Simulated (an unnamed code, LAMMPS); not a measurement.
# Free surface of ionic liquid triethylsulfonium formate with water at 380 K (81 atoms): cheaper and dearer calculations compared, part 2 of 4

Aim: see how far forces, energy and gap of free surface of ionic liquid triethylsulfonium formate with water at 380 K (81 atoms) move when the settings change, and what each change costs. A setting counts as converged where the r.m.s. difference of forces stays under 1 % of the r.m.s. force.

unnamed code; Kohn-Sham DFT, PBE+D3(BJ), PAW (set soft_2), plane waves.

The cell: 21 C, 3 S, 50 H and 7 O. The network of contacts between molecules at the start is that of the classical potential that made the cell. The Brillouin zone is sampled at Γ only, in a cell whose shortest periodic width is 9 Å.

So far. Step 3 (Plane-wave single point): The r.m.s. force component of 1.0 eV/Å sets the scale for the differences below.

## (4) Isolated slab (cell lengthened by the program)

Periodic images along the normal couple through the vacuum; this run cuts them off.

input.yaml

```yaml
crystal:
  lattice:
    - [8.66843, 0.0, 0.0]
    - [0.0, 8.66843, 0.0]
    - [0.0, 0.0, 21.47169]
  atoms:
    [... the 81 atom lines of step 3 ...]
  periodic: [true, true, false]
kpoints:
  mp_grid: { grid: [1, 1, 1] }
hamiltonian:
  xc: pbe
  dispersion: d3bj
scf:
  occupations: { method: fermi_dirac, width: 0.025 }
output:
  forces: true
  populations: true
  dos:
    method: { smearing: { sigma: 0.1 } }
    de: 0.1
    projected: { site_lists: { C: [C], H: [H], O: [O], S: [S] } }
  eigenvalues: true
  write_density: true
  write_potential: true
  volumetric_format: npy
```

Started as:

```bash
$ dft run input.yaml --threads 4 --pin off --max-ram 8192MiB --backend cpu --events-out ev --progress --plain --runs-dir out
```

Numbers of over 12 decimals in the logs are rounded to 6 here.

What it wrote:

```text
Warning: crystal.periodic: the lattice vector that does not repeat stood 0.000° off the slab's normal, 21.472 Å along it as the deck builds it. The run solves the slab on a vector along the normal, 51.008 Å long, with every atom where it was (on the deck's vector they left 7.87 Å outside them, and the widest stretch free of ions among them is 1.39 Å). [...]
crystal.periodic: the lattice vector that does not repeat stood 0.000° off the slab's normal, 21.472 Å along it as the deck builds it. The run solves the slab on a vector along the normal, 51.008 Å long, with every atom where it was (on the deck's vector they left 7.87 Å outside them, [...]
[...]
Crystal: 81 atoms, lattice volume = 3832.832 Å³
Basis set: ecut = 420 eV, 75083 PW (Γ), exchange–correlation on 120×120×720 points (8 copies of the dense FFT grid, shifted against one another)
Bands: 178, of which v1, the nominal top of the filled ones, is band 97 counted from 1 (96 counted from 0)
Symmetry: 1 space group operations
[...]
k-points: 1
[...]
SCF iter   1: F=—  HF=-12745.727679 eV  |F-HF|=—  |Δ(HF+E_count)|=         —  Δρ=4.53e-3  dr2=1.87e0  ethr=1.77e-3  ⟨swp⟩=7.0  Hψ=940  notcnv=0  defer=64
[...]
SCF iter   9: F=—  HF=-12744.957366 eV  |F-HF|=—  |Δ(HF+E_count)|=   4.87e-8  Δρ=4.43e-6  dr2=4.99e-7  ethr=4.20e-9  ⟨swp⟩=3.0  Hψ=202  notcnv=0  defer=75
SCF iter  10: F=-12744.957366 eV  HF=-12744.957366 eV  |F-HF|=5.76e-8  |Δ(HF+E_count)|=   2.27e-7  Δρ=1.80e-6  dr2=6.46e-8  ethr=5.15e-11  ⟨swp⟩=35.0  Hψ=2159  notcnv=0
SCF 1 converged in 10 iterations: F = -12744.957366 eV  dr2 = 6.46e-8
[...]
SCF converged after 10 iterations
Free energy (F): -12744.957366 eV
[...]
Internal energy: -12744.957366 eV  (E = F + TS)
E sigma→0 (E₀):  -12744.957366 eV
Fermi energy:    -3.395068 eV
[...]
Σ components = -12744.957366   (vs F -12744.957366, Δ=0.00e0)
--- Forces (eV/Å), atoms counted from 1 ---
  atom   1  C      0.29945263    -0.39677292     0.52092717
  atom   2  C     -0.76871181     0.05652087     0.12880068
  atom   3  S     -0.52266296     1.40571439     1.27262712
  atom   4  C      0.99181788    -0.64361025     2.41241615
[...]
atom  81  H     -0.86623208     0.42067586    -1.36671299
  max |Σ_I F_I| component: 3.69e-5 eV/Å
--- Band table (eV) ---
[...]
° read free of the cell's end (the report's vacuum.weakly_bound_levels)
  °? not known for the slab's own: over its row's bound_up_to_ev there, or no deeper under its free states than its continued_xc_part_ev in size
--- Löwdin populations: 81 sites ---
  site symbol       q [e]
     0      C      4.4640
     1      C      4.3435
     2      S      5.1708
[...]
80      H      0.5990
  spilling = 0.015505 (of n_electrons = 194.000000)
```

The job ended after 34 s (4 threads of Arm Neoverse V1, shared host; peak memory 2.8 GiB; 2.2 min of CPU time).

The program notes that it set the height of the cell itself.

Forces differ from the reference by 3.0 meV/Å r.m.s., 0.30 % of their size; the energy by +0.13 meV/atom and the gap by -0.085 eV. It took 2.7 times the reference's time (shared host, so rough).

Read from the output:

```yaml
free_energy: -12744.9574 eV
free_energy_per_atom: -157.3452 eV/atom
scf_cycles: 10
r_m_s_force_component: 1.023 eV/Å
longest_force: 4.206 eV/Å
fermi_energy: -3.395 eV
spacing_of_highest_filled_and_lowest_empty_level: 1.374 eV
potential_4p5_a_over_the_upper_face: 3.253 eV
potential_4p5_a_under_the_lower_face: 3.537 eV
spilling_of_the_projection: 0.0155
```

Length of the force by element and coordination:

```
element  coordination  atoms  mean length of the force (eV/Å)  spread  least   most
      C           all     21                             2.04    1.03   0.72   4.21
      C             3      3                             1.22   0.186   1.02   1.47
      C             4     18                             2.18    1.05   0.72   4.21
      H           all     50                             1.30   0.780  0.294   3.67
      O           all      7                             1.14   0.398  0.466   1.62
      O             1      6                             1.19   0.401  0.466   1.62
      O             2      1                            0.786       0  0.786  0.786
      S           all      3                             2.51   0.477   1.97   3.13
```

Löwdin charges by element and coordination (they lack the spilled electrons, 0.037 e an atom on average):

```
element  coordination  atoms  mean charge (e)  spread   least    most
      C           all     21           -0.284   0.295  -0.479   0.434
      C             3      3            0.424  0.0096   0.411   0.434
      C             4     18           -0.402  0.0632  -0.479  -0.299
      H           all     50            0.216  0.0575  0.0182   0.401
      O           all      7           -0.591  0.0687  -0.755  -0.549
      O             1      6           -0.564   0.017  -0.591  -0.549
      O             2      1           -0.755       0  -0.755  -0.755
      S           all      3            0.778  0.0429   0.724   0.829
```

Density of states as counts of states in windows of 1 eV (from the Fermi level), total and the larger projections:

| from (eV) | to (eV) | total | C p | H s | O p | S p |
| --- | --- | --- | --- | --- | --- | --- |
| -10 | -9 | 20.7 | 10.8 | 4.2 | 1.1 | 2.6 |
| -9 | -8 | 14.9 | 7.8 | 3.7 | 1.5 | 0.5 |
| -8 | -7 | 14.8 | 9.6 | 3.7 | 0.1 | 0.7 |
| -7 | -6 | 27.9 | 14.9 | 6.1 | 3.5 | 1.9 |
| -6 | -5 | 32.2 | 14.2 | 8.2 | 5.4 | 3.0 |
| -5 | -4 | 7.1 | 2.2 | 0.9 | 3.6 | 0.1 |
| -4 | -3 | 2.0 | 0.0 | 0.0 | 1.9 | 0.0 |
| -3 | -2 | 3.9 | 0.0 | 0.0 | 3.8 | 0.0 |
| -2 | -1 | 9.9 | 0.1 | 0.7 | 8.9 | 0.0 |
| -1 | 0 | 4.2 | 0.0 | 0.4 | 3.6 | 0.0 |
| 0 | 1 | 6.1 | 1.8 | 0.5 | 0.0 | 2.2 |
| 1 | 2 | 6.8 | 1.7 | 0.8 | 0.0 | 2.1 |
| 2 | 3 | 10.0 | 1.3 | 2.8 | 0.1 | 0.3 |
| 3 | 4 | 26.9 | 4.2 | 6.0 | 1.0 | 0.6 |
| 4 | 5 | 35.1 | 5.0 | 6.8 | 1.3 | 0.4 |

Between -22 and -10 eV lie 56 more states.

The levels nearest the highest filled one (over half full), pooled over k-points and spins:

| level less the highest filled one (eV) | occupation |
| --- | --- |
| -1.06 | 2 |
| -0.915 | 2 |
| -0.677 | 2 |
| -0.388 | 2 |
| -0.134 | 2 |
| 0 | 2 |
| 1.37 | 0 |
| 1.59 | 0 |
| 1.65 | 0 |
| 1.74 | 0 |
| 1.87 | 0 |
| 1.97 | 0 |

Planar average of the electrostatic potential energy along the normal, with the Fermi level as zero, after a running mean with a triangular window 4 Å wide at its base:

```
height (Å)  potential energy (eV)
       0.0                   3.54
       1.4                   3.50
       3.0                   2.23
       4.4                  -0.88
       5.8                  -0.42
       7.2                   2.03
       8.8                   0.85
      10.2                  -1.05
      11.6                  -1.26
      13.0                  -1.66
      14.6                  -0.67
      16.0                   0.80
      17.4                   2.69
      18.8                   3.23
      20.4                   3.25
      21.8                   3.25
      23.2                   3.25
      24.7                   3.25
      26.2                   3.25
      27.6                   3.25
      29.0                   3.25
      30.5                   3.25
      32.0                   3.25
      33.4                   3.26
      34.9                   3.33
      36.3                   3.48
      37.8                   3.54
      39.2                   3.54
      40.7                   3.54
      42.1                   3.54
      43.6                   3.54
      45.1                   3.54
      46.5                   3.54
      47.9                   3.54
      49.4                   3.54
      50.9                   3.54
```

## (5) Spin polarised

Spin is switched on, but no starting moments are typed.

input.yaml: that of step 4 with these lines changed.

```diff
@@ -7,3 +7,2 @@
     [... the 81 atom lines of step 3 ...]
-  periodic: [true, true, false]
 kpoints:
@@ -15,2 +14,3 @@
   occupations: { method: fermi_dirac, width: 0.025 }
+  lower_state_search: "off"
 output:
@@ -23,4 +23,3 @@
   eigenvalues: true
-  write_density: true
-  write_potential: true
-  volumetric_format: npy
+magnetization:
+  spin_polarized: true
```

What it wrote:

```text
[...]
Crystal: 81 atoms, lattice volume = 1613.419 Å³
Basis set: ecut = 420 eV, 31607 PW (Γ), exchange–correlation on 120×120×288 points (8 copies of the dense FFT grid, shifted against one another)
Bands: 178, of which v1, the nominal top of the filled ones, is band 97 counted from 1 (96 counted from 0)
Symmetry: 1 space group operations
[...]
k-points: 1
[...]
SCF iter   1: F=—  HF=-12793.060897 eV  |F-HF|=—  |Δ(HF+E_count)|=         —  Δρ=4.40e-2 (↑4.40e-2 ↓4.40e-2)  dr2=1.45e2  dr2_m=0.00e0  M=0.000 μB ∫|m|=0.000 μB  β_m=0.30  ethr=3.10e-3  ⟨swp⟩=6.0  Hψ=751  notcnv=0  defer=59
[...]
spin=Collinear: Resta preconditioning applied to the charge; magnetization (m = ρ↑ − ρ↓) channel mixes plain (no charge-response kernel on spin).
SCF iter   2: F=—  HF=-12755.882158 eV  |F-HF|=—  |Δ(HF+E_count)|=    3.72e1  Δρ=2.35e-2 (↑2.35e-2 ↓2.35e-2)  dr2=3.32e1  dr2_m=0.00e0  M=0.000 μB ∫|m|=0.000 μB  β_m=0.42  ethr=3.10e-3  ⟨swp⟩=4.0  Hψ=373  notcnv=0  defer=75
SCF iter   3: F=—  HF=-12745.824578 eV  |F-HF|=—  |Δ(HF+E_count)|=    1.01e1  Δρ=8.90e-3 (↑8.90e-3 ↓8.90e-3)  dr2=3.14e0  dr2_m=0.00e0  M=0.000 μB ∫|m|=0.000 μB  β_m=0.52  ethr=3.10e-3  ⟨swp⟩=3.0  Hψ=304  notcnv=0  defer=75
[...]
SCF iter  19: F=—  HF=-12744.968023 eV  |F-HF|=—  |Δ(HF+E_count)|=   5.14e-8  Δρ=1.94e-6 (↑1.94e-6 ↓1.94e-6)  dr2=2.00e-7  dr2_m=0.00e0  M=0.000 μB ∫|m|=0.000 μB  β_m=0.45  ethr=2.85e-10  ⟨swp⟩=3.0  Hψ=201  notcnv=0  defer=75
SCF iter  20: F=-12744.968023 eV  HF=-12744.968023 eV  |F-HF|=6.44e-9  |Δ(HF+E_count)|=   1.10e-8  Δρ=4.99e-7 (↑4.99e-7 ↓4.99e-7)  dr2=7.95e-9  dr2_m=0.00e0  M=0.000 μB ∫|m|=0.000 μB  ethr=5.15e-11  ⟨swp⟩=20.0  Hψ=1322  notcnv=0
SCF 1 converged in 20 iterations: F = -12744.968023 eV  dr2 = 7.95e-9
[...]
SCF converged after 20 iterations
Magnetization: 0.0000 μB (97.0000 up, 97.0000 down)
Absolute magnetization: 0.0000 μB (∫|ρ↑−ρ↓|)
[...]
Per-site moments (μB) at R_I (Å): [(0.0, 0.446208), (0.0, 0.446006), (0.0, 0.713377), (0.0, 0.430361), (0.0, 0.438524), (0.0, 0.454185), (0.0, 0.454347), (0.0, 0.446208), [...]
Free energy (F): -12744.968023 eV
[...]
Internal energy: -12744.968023 eV  (E = F + TS)
E sigma→0 (E₀):  -12744.968023 eV
Fermi energy:    -0.731681 eV
[...]
Σ components = -12744.968023   (vs F -12744.968023, Δ=0.00e0)
--- Forces (eV/Å), atoms counted from 1 ---
  atom   1  C      0.29856460    -0.39487513     0.52122863
  atom   2  C     -0.76879146     0.05370720     0.12995769
  atom   3  S     -0.52177174     1.40596186     1.27621536
  atom   4  C      0.99111014    -0.64327443     2.41427283
[...]
atom  81  H     -0.86661299     0.41898461    -1.36338681
  max |Σ_I F_I| component: 4.09e-5 eV/Å
--- Band table (eV) ---
[...]
--- Löwdin populations: 81 sites ---
  site symbol       q [e]    m [muB]
     0      C      4.4640     0.0000
     1      C      4.3435     0.0000
     2      S      5.1707     0.0000
[...]
80      H      0.5985     0.0000
  spilling = 0.015505 (of n_electrons = 194.000000)
```

Elapsed: 25 s, on 4 threads; peak memory 1.9 GiB.

The program notes that spin was on with no starting moments.

Keys that differ from the reference: magnetization.spin_polarized = true and scf.lower_state_search = "off".

Forces differ from the reference by 0.011 meV/Å r.m.s., 0.0011 % of their size. It took 25 s and 20 cycles; the reference's time can't be set against it, since the two runs asked for unlike analyses. The run ended on the unpolarised solution; from a start without moments that doesn't show that none is preferred.

Read from the output:

```
free energy                                      : -12744.9680 eV
free energy per atom                             : -157.3453 eV/atom
SCF cycles                                       : 20
r.m.s. force component                           : 1.023 eV/Å
longest force                                    : 4.206 eV/Å
Fermi energy                                     : -0.7317 eV
gap (highest filled to lowest empty level) : 1.459 eV
spilling of the projection                       : 0.0155
```

Length of the force by element and coordination:

| element | coordination | atoms | mean length of the force (eV/Å) | spread | least | most |
| --- | --- | --- | --- | --- | --- | --- |
| C | all | 21 | 2.04 | 1.03 | 0.719 | 4.21 |
| C | 3 | 3 | 1.22 | 0.180 | 1.02 | 1.45 |
| C | 4 | 18 | 2.18 | 1.05 | 0.719 | 4.21 |
| H | all | 50 | 1.30 | 0.78 | 0.294 | 3.67 |
| O | all | 7 | 1.13 | 0.401 | 0.460 | 1.62 |
| O | 1 | 6 | 1.19 | 0.404 | 0.460 | 1.62 |
| O | 2 | 1 | 0.780 | 0 | 0.780 | 0.780 |
| S | all | 3 | 2.51 | 0.477 | 1.97 | 3.13 |

Löwdin charges by element and coordination (they lack the spilled electrons, 0.037 e an atom on average):

```csv
element,coordination,atoms,mean charge (e),spread,least,most
C,all,21,-0.284,0.295,-0.479,0.434
C,3,3,0.424,0.0095,0.411,0.434
C,4,18,-0.402,0.0632,-0.479,-0.299
H,all,50,0.216,0.0576,0.0177,0.402
O,all,7,-0.591,0.0687,-0.755,-0.549
O,1,6,-0.564,0.0168,-0.591,-0.549
O,2,1,-0.755,0,-0.755,-0.755
S,all,3,0.777,0.043,0.724,0.829
```

Density of states as counts of states in windows of 1 eV (from the Fermi level), total and the larger projections:

```csv
from (eV),to (eV),total up,total down,C p,H s,O p,S p
-10,-9,10.0,10.0,10.3,4.0,1.1,2.6
-9,-8,8.0,8.0,8.4,4.0,1.6,0.6
-8,-7,6.6,6.6,8.7,3.3,0.1,0.5
-7,-6,13.9,13.9,15.1,6.1,3.2,2.0
-6,-5,16.9,16.9,14.9,8.6,5.8,3.1
-5,-4,3.6,3.6,2.2,0.9,3.6,0.1
-4,-3,0.8,0.8,0.0,0.0,1.5,0.0
-3,-2,2.0,2.0,0.0,0.0,3.9,0.0
-2,-1,5.0,5.0,0.1,0.7,9.0,0.0
-1,0,2.2,2.2,0.0,0.5,3.8,0.0
0,1,2.4,2.4,1.5,0.4,0.0,1.7
1,2,3.7,3.7,2.0,0.6,0.0,2.6
2,3,4.6,4.6,1.0,2.7,0.1,0.2
3,4,11.8,11.8,4.5,6.1,1.0,0.7
4,5,15.8,15.8,4.9,6.7,1.4,0.4
```

Between -22 and -10 eV lie 56 more states.

The levels nearest the highest filled one (over half full), pooled over k-points and spins:

```csv
level less the highest filled one (eV),occupation
-0.340,1
-0.340,1
-0.137,1
-0.137,1
0,1
0,1
1.46,0
1.46,0
1.59,0
1.59,0
1.73,0
1.73,0
```

## (6) Support functions high

The cell is solved in localised support functions.

This step: Kohn-Sham DFT, PBE+D3(BJ), PAW (set soft_2), localised support functions (high) (unnamed code).

input.yaml, the sections that differ from step 5:

```yaml
scf:
  occupations: { method: fermi_dirac, width: 0.025 }
  eigensolver: { kind: { support_functions: { accuracy: high } } }
  mixing: { beta: 0.2 }
  max_iter: 150
output:
  forces: true
  populations: true
  dos:
    method: { smearing: { sigma: 0.15 } }
    de: 0.1
    projected: { site_lists: { C: [C], H: [H], O: [O], S: [S] } }
  eigenvalues: true
# crystal, kpoints, hamiltonian: as in step 5
# magnetization: removed
```

What it wrote:

```text
Warning: scf.eigensolver.kind.support_functions: disabling space-group detection — the functions' gradient is summed over unrotated k-points, so no spatial operation reduces the k-mesh or symmetrises the density; time reversal is kept, so that k and −k are solved as one point where they differ and the mesh holds both, and exact exchange and, on two spinor components, a DFT+U term hold to it where the run has them: [...]
Warning: basis.ecutwfc = 631 eV, auto-derived: no grid that the accuracy of the support functions lays serves the files at the lower one that their records recommend; a deck with other species or settings can derive another value
settings of this run that can trade accuracy for cost: scf.eigensolver.kind.support_functions [...]
Engine: dft, aarch64-unknown-linux-gnu
Pseudopotentials: kind: paw
Pseudopotential: C, paw, valence charge 4, recommended cutoff 420 eV (normal), C.paw
Pseudopotential: S, paw, valence charge 6, recommended cutoff 420 eV (normal), S.paw
Pseudopotential: H, paw, valence charge 1, recommended cutoff 420 eV (normal), H.paw
Pseudopotential: O, paw, valence charge 6, recommended cutoff 420 eV (normal), O.paw
Functional definition: PBE
  parameter kappa = 0.804
  parameter beta = 0.066725
  exchange = pbe_x(kappa = kappa, mu = beta*pi^2/3)
  correlation = pbe_c(beta = beta)
Error: memory limit exceeded: the `scf loop` phase needs 9.34 GiB against the run's memory maximum of 8.00 GiB; largest carriers: support functions 6.14 GiB, kept support functions 1.00 GiB, density mixer 0.69 GiB, ion tables 0.47 GiB, unmodelled-tail allowance 0.36 GiB; [...]
with nothing else changed it takes a maximum of at least 9.34 GiB, with nothing to spare, and 10.28 GiB leaves up to a tenth: --max-ram 10.28GiB where that set the maximum, else more of the term that did, and with no share typed, where 10.28 GiB is over 0.88 of the host's memory or its container's limit, [...]
```

Run time: 6.8 s. Hardware: 4 threads; peak memory 0.68 GiB.

The run ended with an error.

The program's message: “Error: memory limit exceeded: the `scf loop` phase needs 9.34 GiB against the run's memory maximum of 8.00 GiB; largest carriers: support functions 6.14 GiB, kept support functions 1.00 GiB, density m …”

The refusal is over memory: the job needs 9.34 GiB where 8.00 GiB were allowed.

## (7) Support functions high

After the refusal for memory the run is tried again with basis.xc_grid typed, in the hope of saving memory. Against the reference, the basis becomes support functions and the exchange-correlation grid changes.

input.yaml: that of step 6 with these lines changed.

```diff
@@ -25 +25,3 @@
   eigenvalues: true
+basis:
+  xc_grid: 1
```

What it wrote:

```text
Warning: scf.eigensolver.kind.support_functions: disabling space-group detection — the functions' gradient is summed over unrotated k-points, so no spatial operation reduces the k-mesh or symmetrises the density; time reversal is kept, so that k and −k are solved as one point where they differ and the mesh holds both, and exact exchange and, on two spinor components, a DFT+U term hold to it where the run has them: [...]
Warning: basis.ecutwfc = 631 eV, auto-derived: no grid that the accuracy of the support functions lays serves the files at the lower one that their records recommend; a deck with other species or settings can derive another value
Warning: support functions under the default level of basis.xc_grid: at basis.xc_grid: 1 exchange and correlation are summed on fewer points, where forces can miss the bounds of the functions' level; take no difference of energies between a run at 1 and one at another level, and run at basis.xc_grid: [...]
settings of this run that can trade accuracy for cost: scf.eigensolver.kind.support_functions [...]
Engine: dft, aarch64-unknown-linux-gnu
Pseudopotentials: kind: paw
Pseudopotential: C, paw, valence charge 4, recommended cutoff 420 eV (normal), C.paw
Pseudopotential: S, paw, valence charge 6, recommended cutoff 420 eV (normal), S.paw
Pseudopotential: H, paw, valence charge 1, recommended cutoff 420 eV (normal), H.paw
Pseudopotential: O, paw, valence charge 6, recommended cutoff 420 eV (normal), O.paw
[... 5 lines on functional and potentials left out ...]
Error: memory limit exceeded: the `scf loop` phase needs 9.29 GiB against the run's memory maximum of 8.00 GiB; largest carriers: support functions 6.14 GiB, kept support functions 1.00 GiB, density mixer 0.69 GiB, iteration grids 0.44 GiB, unmodelled-tail allowance 0.36 GiB; [...]
with nothing else changed it takes a maximum of at least 9.29 GiB, with nothing to spare, and 10.22 GiB leaves up to a tenth: --max-ram 10.22GiB where that set the maximum, else more of the term that did, and with no share typed, where 10.22 GiB is over 0.88 of the host's memory or its container's limit, [...]
```

Run time: 6.8 s. Hardware: 4 threads; peak memory 0.65 GiB.

The run ended with an error.

The program's message: “Error: memory limit exceeded: the `scf loop` phase needs 9.29 GiB against the run's memory maximum of 8.00 GiB; largest carriers: support functions 6.14 GiB, kept support functions 1.00 GiB, density m …”

The refusal is over memory: the job needs 9.29 GiB where 8.00 GiB were allowed.

[end of part 2 of 4]

[Logs are printed without paths, hosts, clocks, repeated set-up lines and the standing remarks that a program may print on its own settings, such as how far it seeks lower states.]

[Hosts, paths, dates, database ids (printed as entryN), source tags and the programs' standing remarks are cut or masked in the printed files.]
